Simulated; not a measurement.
# Zr2SbSN (built on the sites of a database entry of Zr2SN2): relaxing the cell for a phonon run, part 2 of 2

Wanted: the relaxed cell of Zr2SbSN (built on the sites of a database entry of Zr2SN2).

DFT PBEsol, scalar-relativistic, plane waves, PseudoDojo norm-conserving pseudopotentials.

So far. Step 2 (A coarse first look): The coarse mesh shows no gap and a pressure of 46.7 GPa.

The structure was built from a prototype and need not be the compound's stable phase.

## Step 4: Bringing the structure to rest (continued)

ELF in the ac plane at fractional y = 0.333, with atoms of Zr and Sb within 0.2 Å of it. It is the smooth field of the valence electrons, not physical close to the nuclei.

Ten even steps from '_' (0.02) to '@' (0.84), each cell a mean:
```
**##%%%%##++==....____..--==
::------::::::............::
....::::......::::----::....
..------::....--==++++--::..
..::--::....::==******++--..
..........::--**######**++--
--::::::--==++**++++++****++
++==--==++++==----------==++
++++====++==----==----==----
====--====----==::____==----
==--::--====--====----==----
==::....==++++----------==++
::..____::==**############++
............--++**##****==::
::--====::......::::::......
--**####==::..--**####==::..
--**%%##==::==%%@@%%@@@@**::
::==****--::##@@++..::%%@@==
..::----..::##@@##--++@@@@==
__..........--##@@@@@@%%++..
::::----::....::--====::....
++######**==::__________..--
%%@@@@@@%%##==..______..--++
%%@@@@@@@@##++::______..--**
```
Columns run along a (3.5 Å), rows up along c (9.1 Å). Atoms in or near the plane, at fractional coordinates: Zr at (0.67, 0.25), Sb at (0.67, 0.59).

Electrostatic potential energy in the ac plane at fractional y = 0.333, with atoms of Zr and Sb within 0.2 Å of it. With pseudopotentials it is smooth inside the atoms' cores, unlike the true potential.

Ten even steps from '_' (-78 eV) to '@' (16 eV), each cell a mean:
```
@@@@@@@@@@@@@@@@@@@@@@@@@@@@
@@@@@@@@@@@@@@@@@@@@@@@@@@@@
%%%%%%%%%%@@@@@@@@@@@@@@@@@@
%%%%%%%%%%@@@@@@@@@@@@@@@@@@
%%%%%%%%%%@@@@@@@@@@@@@@@@@@
@@@@@@@@@@@@@@@@@@@@@@@@@@@@
@@@@@@@@@@@@@@@@%%%%%%@@@@@@
@@@@@@@@@@@@%%##########%%%%
@@@@@@@@@@%%####@@@@@@%%**%%
@@@@@@@@@@%%**%%@@%%@@@@**##
@@@@@@@@@@%%####@@@@@@%%**%%
@@@@@@@@@@@@%%##******##%%@@
@@@@@@@@@@@@@@@@@@%%%%@@@@@@
@@@@@@@@@@@@@@@@@@@@@@@@@@@@
@@@@@@@@@@@@@@@@@@%%@@@@@@@@
@@@@@@@@@@@@%%%%##****##%%@@
@@@@@@@@@@%%##==..__..--**%%
@@@@@@@@@@%%**..________==##
@@@@@@@@@@%%**::______..==##
@@@@@@@@@@%%%%**==----++##%%
@@@@@@@@@@@@@@%%%%##%%%%%%@@
@@@@@@@@@@@@@@@@@@@@@@@@@@@@
@@@@@@@@@@@@@@@@@@@@@@@@@@@@
@@@@@@@@@@@@@@@@@@@@@@@@@@@@
```
Columns run along a (3.5 Å; values clipped at the 3rd and 97th percentile), rows up along c (9.1 Å). Atoms in or near the plane, at fractional coordinates: Zr at (0.67, 0.25), Sb at (0.67, 0.59).

In this step the volume went from 18.68 to 18.68 Å³/atom.

## Step 5: Relaxing to small forces for the phonons

Phonons need a cell at rest on their own settings, so the relaxation is repeated with tight tolerances on forces and stress on the k mesh and occupations of the first response run.

input.yaml reads:

```yaml
crystal:
  lattice:
    - [3.4515939195, 0.0, 0.0]
    - [-1.7257969598, 2.9891680178, 0.0]
    - [0.0, 0.0, 9.0510597996]
  atoms:
    - { symbol: Zr, position: [0.6666666667, 0.3333333333, 0.2481805227] }
    - { symbol: Zr, position: [0.3333333333, 0.6666666667, 0.8395522761] }
    - { symbol: S, position: [0.0, 0.0, 0.0208798051] }
    - { symbol: Sb, position: [0.6666666667, 0.3333333333, 0.5928349523] }
    - { symbol: "N", position: [0.3333333333, 0.6666666667, 0.2985524438] }
kpoints:
  mp_grid: { grid: [12, 12, 4] }
hamiltonian:
  xc: pbesol
  pseudopotentials: { kind: nc, accuracy: standard }
scf:
  occupations: { method: methfessel_paxton, width: 0.2 }
output:
  forces: true
  stress: true
  eigenvalues: true
relax:
  adjacent_minimum: "off"
  f_tol: 0.001
  max_steps: 60
  cell: { stress_tol: 0.01 }
```

Run with:

```
> dft run input.yaml --threads 4 --pin off --max-ram 14336MiB --backend cpu --events-out ev --progress --plain --runs-dir out
```

Numbers of over 12 decimals in the logs are rounded to 6 here.

Log:

```text
[...]
Crystal: 5 atoms, lattice volume = 93.383 Å³
Basis set: ecut = 1142.878222 eV, 8245 PW (Γ), exchange–correlation on 80×80×200 points (8 copies of the dense FFT grid, shifted against one another)
Bands: 30, of which v1, the nominal top of the filled ones, is band 25 counted from 1 (24 counted from 0)
Symmetry: 6 space group operations
[...]
cell:  # Å, volume = 93.3776 Å³
    - [3.450837, 2.8861110614644246e-11, 0]
    - [-1.725418, 2.988512, 0]
    - [0, 0, 9.054473]
  atoms:
    - { symbol: Zr, position: [0.666667, 0.333333, 0.248195] }
    - { symbol: Zr, position: [0.333333, 0.666667, 0.839536] }
    - { symbol: S, position: [0, 0, 0.020928] }
    - { symbol: Sb, position: [0.666667, 0.333333, 0.592784] }
    - { symbol: N, position: [0.333333, 0.666667, 0.298556] }
[key lines of the parts left out:]
SCF converged after 8 iterations
Free energy (F): -5810.360283 eV
Fermi energy:    13.083745 eV
P = ⅓ Tr σ = 0.0027 GPa (0.027 kbar)
```

Wall time 84 s (4 threads of Arm Neoverse V1, shared host); peak memory 0.98 GiB.

Little changed from the start: no atom moved by 0.005 Å and no cell edge by 0.1 %.

Numbers from this step:

```yaml
pressure: 0.002690 GPa
```

The largest force component left is 0.72 meV/Å and the pressure is 0.003 GPa, within the tolerances set. The cell now holds 18.68 Å³/atom.

## Step 6: Outcome

```yaml
space_group_after_relaxation_within_0p01_a: P3m1
lattice_constant_a: 3.451 Å
lattice_constant_b: 3.451 Å
lattice_constant_c: 9.054 Å
volume_per_atom: 18.7 Å³
```

The largest force component left is 0.72 meV/Å and the pressure is 0.003 GPa, within the tolerances set. The cell now holds 18.68 Å³/atom. The relaxation keeps the symmetry of its start, so it says nothing on stability against lower symmetry. Spin-orbit coupling is left out, which can matter for the heavy elements here. The starting cell was built on a prototype and not taken from a measurement, so the phase need not exist.

[Logs are printed without paths, hosts, clocks, repeated set-up lines and the standing remarks that a program may print on its own settings, such as how far it seeks lower states.]

[Hosts, paths, dates, database ids (printed as entryN), source tags and the programs' standing remarks are cut or masked in the printed files.]
